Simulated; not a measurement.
# Dielectric response of SrO (110) films

How well do thin rocksalt SrO (110) films screen a perpendicular field?

Calculated with an electronic-structure code; plane-wave DFT, PBEsol, built-in PAW.

Report form: the programs' logs are mostly left out.

## Step 1: The structure

The cell holds 10 atoms: 5 Sr and 5 O. Its edges and angles: a = 3.649 Å, b = 5.160 Å, c = 25.297 Å, α = 90.0°, β = 90.0°, γ = 90.0°. It derives from SrO (rocksalt SrO). Vacuum lies along c.

## Step 2: Relaxation, 10 atoms, units 5

The structure is relaxed first, because levels and dipoles at a surface follow the positions of the outer atoms.

Contents of input.yaml:

```yaml
crystal:
  lattice:
    - [3.64867099, 0.0, 0.0]
    - [0.0, 5.16, 0.0]
    - [0.0, 0.0, 25.2973419818]
  atoms:
    - { symbol: Sr, position: [0.5, 0.5, 0.3557686023] }
    - { symbol: O, position: [0.5, 0.0, 0.3557686023] }
    - { symbol: Sr, position: [0.0, 0.0, 0.4278843012] }
    - { symbol: O, position: [0.0, 0.5, 0.4278843012] }
    - { symbol: Sr, position: [0.5, 0.5, 0.5] }
    - { symbol: O, position: [0.5, 0.0, 0.5] }
    - { symbol: Sr, position: [0.0, 0.0, 0.5721156988] }
    - { symbol: O, position: [0.0, 0.5, 0.5721156988] }
    - { symbol: Sr, position: [0.5, 0.5, 0.6442313977] }
    - { symbol: O, position: [0.5, 0.0, 0.6442313977] }
kpoints:
  mp_grid: { grid: [8, 6, 1] }
hamiltonian:
  xc: pbesol
scf:
  occupations: { method: fixed }
  convergence: { dr2_threshold: 1.0e-09 }
efield:
  axis: 3
  dipole_correction: true
  ramp_position: 0.97
  ramp_width: 0.06
relax:
  f_tol: 0.003
  max_steps: 100
output:
  write_potential: true
  write_density: true
  volumetric_format: npy
```

On the command line:

```sh
$ dft run input.yaml --threads 4 --pin off --max-ram 12288MiB --backend cpu --events-out ev --progress --plain --runs-dir out
```

It took 84 s on 4 threads of Arm Neoverse V1, shared host; peak memory 1 GiB; 5.4 min of CPU time.

The steps of the relaxation:

```tsv
step	energy less that of the first step (eV)	largest force component (eV/Å)
1	0.0000	0.9808
2	-0.4121	0.5114
3	-0.3243	0.7992
4	-0.4406	0.0594
5	-0.4391	0.1133
6	-0.4413	0.0039
7	-0.4413	0.0001
```

Relaxation steps 3, 5 were tried and not accepted.

Forces are held to the 4 operations that the run works with; a distortion that breaks them can't arise in this run.

The atoms that moved most (Å):

```tsv
atom	dx	dy	dz	length
O2	0.000	0.000	0.231	0.231
O10	0.000	0.000	-0.231	0.231
Sr9	0.000	0.000	-0.145	0.145
Sr1	0.000	0.000	0.145	0.145
O4	0.000	0.000	-0.077	0.077
O8	0.000	0.000	0.077	0.077
Sr7	0.000	0.000	0.036	0.036
Sr3	0.000	0.000	-0.036	0.036
```

Numbers from this step:

```yaml
gap_on_the_k_mesh: 1.702 eV
dipole_along_the_normal: -5.55e-8 e·Å
ionisation_energy_upper_face: 3.106 eV
electron_affinity_upper_face: 1.405 eV
```

Running mean over 1.824 Å of the planar mean; the ramp of the sawtooth is left out. Table of electron's electrostatic potential energy less the highest filled level by z:

```tsv
z (Å)	electron's electrostatic potential energy less the highest filled level (eV)
3.5	3.11
4.0	3.11
4.5	3.11
5.0	3.10
5.5	3.10
6.0	3.09
6.5	3.05
7.0	2.94
7.5	2.49
8.0	0.389
8.5	-3.58
9.0	-5.86
9.5	-7.01
10.0	-7.88
10.5	-6.94
11.0	-6.25
11.5	-5.95
12.0	-6.03
12.5	-6.29
13.0	-6.21
13.5	-5.94
14.0	-6.05
14.5	-6.40
15.0	-7.46
15.5	-7.73
16.0	-6.46
16.5	-5.24
17.0	-1.99
17.5	1.57
18.0	2.76
18.5	3.00
19.0	3.07
19.5	3.09
20.0	3.10
20.5	3.10
21.0	3.11
21.5	3.11
22.0	3.11
```

The relaxation took 7 steps and lowered the energy by 0.44 eV; the largest force on the free atoms ends at 1.2e-4 eV/Å.

The gap is 1.70 eV, with the valence edge 3.11 eV and the conduction edge 1.40 eV under the upper vacuum level.

## Step 3: Single point on the relaxed film, 10 atoms, units 5

The film was relaxed beforehand; a single point on the relaxed positions gives its levels and potential.

input.yaml, the sections that differ from step 2:

```yaml
crystal:
  lattice:
    - [3.64867099, 0.0, 0.0]
    - [0.0, 5.16, 0.0]
    - [0.0, 0.0, 25.2973419818]
  atoms:
    - { symbol: Sr, position: [0.5, 0.5, 0.3615128791] }
    - { symbol: O, position: [0.5, 0.0, 0.3649165741] }
    - { symbol: Sr, position: [0.0, 0.0, 0.426464398] }
    - { symbol: O, position: [0.0, 0.5, 0.4248371372] }
    - { symbol: Sr, position: [0.5, 0.5, 0.4999999995] }
    - { symbol: O, position: [0.5, 0.0, 0.5000000005] }
    - { symbol: Sr, position: [0.0, 0.0, 0.573535603] }
    - { symbol: O, position: [0.0, 0.5, 0.5751628622] }
    - { symbol: Sr, position: [0.5, 0.5, 0.6384871198] }
    - { symbol: O, position: [0.5, 0.0, 0.6350834264] }
output:
  eigenvalues: true
  write_potential: true
  write_density: true
  volumetric_format: npy
# kpoints, hamiltonian, scf, efield: as in step 2
# relax: removed
```

It took 18 s on 4 threads; peak memory 1.1 GiB; 70 s of CPU time.

This step gave:

```
gap on the k-mesh             : 1.701 eV
dipole along the normal       : -3.30e-8 e·Å
ionisation energy, upper face : 3.107 eV
electron affinity, upper face : 1.406 eV
```

Running mean over 1.824 Å of the planar mean; the ramp of the sawtooth is left out. Table of electron's electrostatic potential energy less the highest filled level by z:

z (Å), electron's electrostatic potential energy less the highest filled level (eV) and a bar from the least value:
```
      3.5       3.11 ##############################
      4.0       3.11 ##############################
      4.5       3.11 ##############################
      5.0       3.10 ##############################
      5.5       3.10 ##############################
      6.0       3.09 ##############################
      6.5       3.05 ##############################
      7.0       2.94 ##############################
      7.5       2.49 ############################
      8.0       0.39 #######################
      8.5      -3.58 ############
      9.0      -5.86 ######
      9.5      -7.01 ##
     10.0      -7.88 
     10.5      -6.94 ###
     11.0      -6.25 ####
     11.5      -5.95 #####
     12.0      -6.03 #####
     12.5      -6.29 ####
     13.0      -6.21 #####
     13.5      -5.94 #####
     14.0      -6.05 #####
     14.5      -6.40 ####
     15.0      -7.46 #
     15.5      -7.73 
     16.0      -6.46 ####
     16.5      -5.24 #######
     17.0      -1.99 ################
     17.5       1.57 ##########################
     18.0       2.76 #############################
     18.5       3.00 ##############################
     19.0       3.07 ##############################
     19.5       3.09 ##############################
     20.0       3.10 ##############################
     20.5       3.11 ##############################
     21.0       3.11 ##############################
     21.5       3.11 ##############################
     22.0       3.11 ##############################
```

The gap is 1.70 eV, with the valence edge 3.11 eV and the conduction edge 1.41 eV under the upper vacuum level.

## Step 4: Atoms held, 10 atoms, units 5, field 0.05 V/Å

A sawtooth potential applies the field, turning back in the middle of the vacuum. With the dipole correction the typed value is the field outside the slab. The induced dipole is small, so the SCF threshold is tight.

Changes to input.yaml since step 3:

```diff
@@ -22,3 +22,3 @@
   occupations: { method: fixed }
-  convergence: { dr2_threshold: 1.0e-09 }
+  convergence: { dr2_threshold: 1.0e-10 }
 efield:
@@ -28,4 +28,4 @@
   ramp_width: 0.06
+  amplitude: 0.05
 output:
-  eigenvalues: true
   write_potential: true
```

Elapsed: 23 s, on 4 threads; peak memory 1.1 GiB; 89 s of CPU time.

This step gave:

- gap on the k-mesh: 1.662 eV
- dipole along the normal: 0.04130 e·Å

The dipole is 0.0413 e·Å, and the gap on the mesh 1.662 eV.

## Step 5: Single point, 10 atoms, units 5, field -0.05 V/Å

Changes to input.yaml since step 4:

```diff
@@ -28,3 +28,3 @@
   ramp_width: 0.06
-  amplitude: 0.05
+  amplitude: -0.05
 output:
```

Elapsed: 23 s, on 4 threads; peak memory 1.1 GiB.

The dipole is -0.0413 e·Å, and the gap on the mesh 1.662 eV.

## Step 6: Response with the atoms held, 10 atoms, units 5

This step: plane-wave DFT, PBEsol, built-in PAW; response to a field along the normal, atoms held.

The two fields give this film's response with the atoms held: the electronic part.

This step gave:

| Item | Value |
| --- | --- |
| equivalent conductor thickness p/(ε₀AE) | 7.939 Å |
| distance between the outer atoms | 7.007 Å |
| thickness | 9.122 Å |

Local field over the applied field, running mean. From the potentials at -0.05 and 0.05 V/Å; running mean over 1.824 Å, taken twice. The local field over applied field by z:

```tsv
z (Å)	local field over applied field
5	0.987
6	0.943
7	0.793
8	0.503
9	0.241
10	0.178
11	0.233
12	0.264
13	0.265
14	0.248
15	0.191
16	0.201
17	0.410
18	0.718
19	0.914
20	0.980
21	0.996
```

The induced electron density oscillates, so the rows of the table below give means over windows of 1 Å about each position, cut where the curve ends. Its maxima inside the range that stand out by 2 % of the span (Å: e/Å³ per V/Å): 8.2: 0.00294, 9.3: 0.00112, 10.3: -2.8e-4, 11.0: -3.6e-4, 12.1: 0.00108, 12.8: 1.9e-4, 13.9: 9.2e-4, 14.6: 7.0e-4, 15.5: 7.1e-4, 16.3: 6.8e-5. Its minima: 9.0: -6.8e-5, 9.8: -7.1e-4, 10.7: -7.0e-4, 11.4: -9.2e-4, 12.5: -1.9e-4, 13.2: -0.00108, 14.3: 3.6e-4, 15.0: 2.8e-4, 16.0: -0.00112, 17.1: -0.00294.

Electrons, planar mean, per unit field. Table of induced electron density by z; means over each step:

z (Å), induced electron density (e/Å³ per V/Å) and a bar from the least value:
```
        5    0.00007 ###############
        6    0.00030 ################
        7    0.00114 #####################
        8    0.00257 ##############################
        9    0.00080 ###################
       10   -0.00044 ############
       11   -0.00065 ##########
       12    0.00042 #################
       13   -0.00044 ############
       14    0.00048 #################
       15    0.00052 ##################
       16   -0.00024 #############
       17   -0.00237 
       18   -0.00159 #####
       19   -0.00046 ############
       20   -0.00011 ##############
       21   -0.00003 ##############
```

By hand: between -0.05 and 0.05 V/Å the dipole changes by 0.08260 e·Å, a slope of 0.8260 e·Å²/V. A perfect conductor of thickness t has p = ε₀AEt, so t = 180.95 × 0.8260 / 18.827 = 7.94 Å (e/ε₀ = 180.95 V·Å, A in Å²).

The induced dipole is that of a conductor 7.94 Å thick.

## Step 7: Relaxing in the field, 10 atoms, field 0.05 V/Å

This step: plane-wave DFT, PBEsol, built-in PAW.

Now the atoms may follow the field. A weak field makes forces of meV/Å to tens of meV/Å, so the force tolerance is set well below the usual one.

Changes to input.yaml since step 5:

```diff
@@ -28,3 +28,6 @@
   ramp_width: 0.06
-  amplitude: -0.05
+  amplitude: 0.05
+relax:
+  f_tol: 0.0006
+  max_steps: 70
 output:
```

Run time: 64 s. Hardware: 4 threads; peak memory 0.98 GiB; 4.2 min of CPU time.

Hardly anything moved in the relaxation; the energy changed by under 0.2 meV an atom.

This step gave:

```yaml
gap_on_the_k_mesh: 1.690 eV
dipole_along_the_normal: 0.05148 e·Å
```

The relaxation took 5 steps and lowered the energy by 2.5e-4 eV; the largest force on the free atoms ends at 5.2e-4 eV/Å.

The dipole is 0.0515 e·Å, and the gap on the mesh 1.690 eV.

## Step 8: Field on, atoms free, 10 atoms, field -0.05 V/Å

The opposite sign, again from the field-free geometry; the difference of the two cancels what relaxes without a field.

Changes to input.yaml since step 7:

```diff
@@ -28,3 +28,3 @@
   ramp_width: 0.06
-  amplitude: 0.05
+  amplitude: -0.05
 relax:
```

Run time: 64 s. Hardware: 4 threads; peak memory 0.99 GiB.

No atom moved by 0.005 Å in the relaxation.

The relaxation took 5 steps and lowered the energy by 2.5e-4 eV; the largest force on the free atoms ends at 5.2e-4 eV/Å.

The dipole is -0.0515 e·Å, and the gap on the mesh 1.690 eV.

## Step 9: Response with the atoms relaxed, 10 atoms, units 5

This step: plane-wave DFT, PBEsol, built-in PAW; response to a field along the normal, atoms relaxed.

The two relaxed runs give the static response.

Numbers from this step:

| Property | Result |
| --- | --- |
| equivalent conductor thickness p/(ε₀AE) | 9.896 Å |

Local field over the applied field, running mean. From the potentials at -0.05 and 0.05 V/Å; running mean over 1.824 Å, taken twice. Table of local field over applied field by z:

```tsv
z (Å)	local field over applied field
5	0.989
6	0.953
7	0.865
8	0.360
9	-0.252
10	0.0170
11	0.369
12	-0.0510
13	-0.188
14	0.282
15	0.164
16	-0.265
17	0.168
18	0.781
19	0.931
20	0.983
21	0.996
```

The induced dipole is that of a conductor 9.90 Å thick.

## Step 10: Relaxation, 16 atoms, units 8

This step: plane-wave DFT, PBEsol, built-in PAW.

System of this step: SrO (110), 8 units. The cell holds 16 atoms: 8 Sr and 8 O. Its edges and angles: a = 3.649 Å, b = 5.160 Å, c = 30.770 Å, α = 90.0°, β = 90.0°, γ = 90.0°. It derives from SrO (rocksalt SrO). Vacuum lies along c.

The next thickness, treated alike, so that differences show the interior and the faces cancel.

Contents of input.yaml:

```yaml
crystal:
  lattice:
    - [3.64867099, 0.0, 0.0]
    - [0.0, 5.16, 0.0]
    - [0.0, 0.0, 30.7703484682]
  atoms:
    - { symbol: Sr, position: [0.5, 0.5, 0.2924893753] }
    - { symbol: O, position: [0.5, 0.0, 0.2924893753] }
    - { symbol: Sr, position: [0.0, 0.0, 0.3517781252] }
    - { symbol: O, position: [0.0, 0.5, 0.3517781252] }
    - { symbol: Sr, position: [0.5, 0.5, 0.4110668751] }
    - { symbol: O, position: [0.5, 0.0, 0.4110668751] }
    - { symbol: Sr, position: [0.0, 0.0, 0.470355625] }
    - { symbol: O, position: [0.0, 0.5, 0.470355625] }
    - { symbol: Sr, position: [0.5, 0.5, 0.529644375] }
    - { symbol: O, position: [0.5, 0.0, 0.529644375] }
    - { symbol: Sr, position: [0.0, 0.0, 0.5889331249] }
    - { symbol: O, position: [0.0, 0.5, 0.5889331249] }
    - { symbol: Sr, position: [0.5, 0.5, 0.6482218748] }
    - { symbol: O, position: [0.5, 0.0, 0.6482218748] }
    - { symbol: Sr, position: [0.0, 0.0, 0.7075106247] }
    - { symbol: O, position: [0.0, 0.5, 0.7075106247] }
kpoints:
  mp_grid: { grid: [8, 6, 1] }
hamiltonian:
  xc: pbesol
scf:
  occupations: { method: fixed }
  convergence: { dr2_threshold: 1.0e-09 }
efield:
  axis: 3
  dipole_correction: true
  ramp_position: 0.97
  ramp_width: 0.06
relax:
  f_tol: 0.003
  max_steps: 100
output:
  write_potential: true
  write_density: true
  volumetric_format: npy
```

Run time: 2.7 min. Hardware: 4 threads; peak memory 1.5 GiB.

The steps of the relaxation:

```tsv
step	energy less that of the first step (eV)	largest force component (eV/Å)
1	0.0000	0.9997
2	-0.4806	0.3635
3	-0.4741	0.5131
4	-0.5617	0.0729
5	-0.5642	0.0124
6	-0.5643	0.0018
```

Relaxation step 3 was tried and not accepted.

The run keeps the 4 symmetry operations that it works with, so distortions that break them were not tested.

The atoms that moved most (Å):

```tsv
atom	dx	dy	dz	length
O16	0.000	0.000	-0.285	0.285
O2	0.000	0.000	0.285	0.285
Sr15	0.000	0.000	-0.166	0.166
Sr1	0.000	0.000	0.166	0.166
O12	0.000	0.000	-0.118	0.118
O6	0.000	0.000	0.118	0.118
O4	0.000	0.000	-0.098	0.098
O14	0.000	0.000	0.098	0.098
```

The relaxation took 6 steps and lowered the energy by 0.56 eV; the largest force on the free atoms ends at 0.0018 eV/Å.

The gap is 1.99 eV, with the valence edge 3.24 eV and the conduction edge 1.25 eV under the upper vacuum level.

## Step 11: Single point on the relaxed film, 16 atoms, units 8

Contents of input.yaml:

```yaml
crystal:
  lattice:
    - [3.64867099, 0.0, 0.0]
    - [0.0, 5.16, 0.0]
    - [0.0, 0.0, 30.7703484682]
  atoms:
    - { symbol: Sr, position: [0.5, 0.5, 0.2978809502] }
    - { symbol: O, position: [0.5, 0.0, 0.3017431978] }
    - { symbol: Sr, position: [0.0, 0.0, 0.3514185134] }
    - { symbol: O, position: [0.0, 0.5, 0.3486049819] }
    - { symbol: Sr, position: [0.5, 0.5, 0.4126991172] }
    - { symbol: O, position: [0.5, 0.0, 0.4149106832] }
    - { symbol: Sr, position: [0.0, 0.0, 0.470411317] }
    - { symbol: O, position: [0.0, 0.5, 0.4685091534] }
    - { symbol: Sr, position: [0.5, 0.5, 0.5295886846] }
    - { symbol: O, position: [0.5, 0.0, 0.5314908467] }
    - { symbol: Sr, position: [0.0, 0.0, 0.587300884] }
    - { symbol: O, position: [0.0, 0.5, 0.5850893167] }
    - { symbol: Sr, position: [0.5, 0.5, 0.6485814876] }
    - { symbol: O, position: [0.5, 0.0, 0.651395017] }
    - { symbol: Sr, position: [0.0, 0.0, 0.7021190482] }
    - { symbol: O, position: [0.0, 0.5, 0.6982568011] }
kpoints:
  mp_grid: { grid: [8, 6, 1] }
hamiltonian:
  xc: pbesol
scf:
  occupations: { method: fixed }
  convergence: { dr2_threshold: 1.0e-09 }
efield:
  axis: 3
  dipole_correction: true
  ramp_position: 0.97
  ramp_width: 0.06
output:
  eigenvalues: true
  write_potential: true
  write_density: true
  volumetric_format: npy
  elf: true
```

The job ended after 41 s (4 threads; peak memory 1.7 GiB; 2.7 min of CPU time).

The gap is 1.99 eV, with the valence edge 3.24 eV and the conduction edge 1.25 eV under the upper vacuum level.

## Step 12: Single point, 16 atoms, units 8, field 0.05 V/Å

Changes to input.yaml since step 11:

```diff
@@ -28,3 +28,3 @@
   occupations: { method: fixed }
-  convergence: { dr2_threshold: 1.0e-09 }
+  convergence: { dr2_threshold: 1.0e-10 }
 efield:
@@ -34,4 +34,4 @@
   ramp_width: 0.06
+  amplitude: 0.05
 output:
-  eigenvalues: true
   write_potential: true
@@ -39,2 +39 @@
   volumetric_format: npy
-  elf: true
```

It took 52 s on 4 threads; peak memory 1.7 GiB; 3.4 min of CPU time.

The dipole is 0.0617 e·Å, and the gap on the mesh 1.807 eV.

## Step 13: Single point, 16 atoms, units 8, field -0.05 V/Å

Changes to input.yaml since step 12:

```diff
@@ -34,3 +34,3 @@
   ramp_width: 0.06
-  amplitude: 0.05
+  amplitude: -0.05
 output:
```

It took 53 s on 4 threads; peak memory 1.7 GiB; 3.4 min of CPU time.

The dipole is -0.0617 e·Å, and the gap on the mesh 1.806 eV.

## Step 14: Response with the atoms held, 16 atoms, units 8

This step: plane-wave DFT, PBEsol, built-in PAW; response to a field along the normal, atoms held.

Local field over the applied field, running mean. From the potentials at -0.05 and 0.05 V/Å; running mean over 1.824 Å, taken twice. Local field over applied field against z:

```tsv
z (Å)	local field over applied field
5	0.989
6	0.949
7	0.809
8	0.522
9	0.248
10	0.175
11	0.247
12	0.285
13	0.251
14	0.243
15	0.270
16	0.264
17	0.239
18	0.260
19	0.286
20	0.228
21	0.173
22	0.296
23	0.596
24	0.855
25	0.964
26	0.992
```

The induced dipole is that of a conductor 11.86 Å thick.

[end of part 1 of 2]

[Logs are printed without paths, hosts, clocks, repeated set-up lines and the standing remarks that a program may print on its own settings, such as how far it seeks lower states.]

[Hosts, paths, dates, database ids (printed as entryN), source tags and the programs' standing remarks are cut or masked in the printed files.]

[Maps of the electrostatic potential energy from the program leave out the sawtooth potential of an applied field or a dipole correction, so their vacuum need not be flat; planar profiles and work functions include it.]
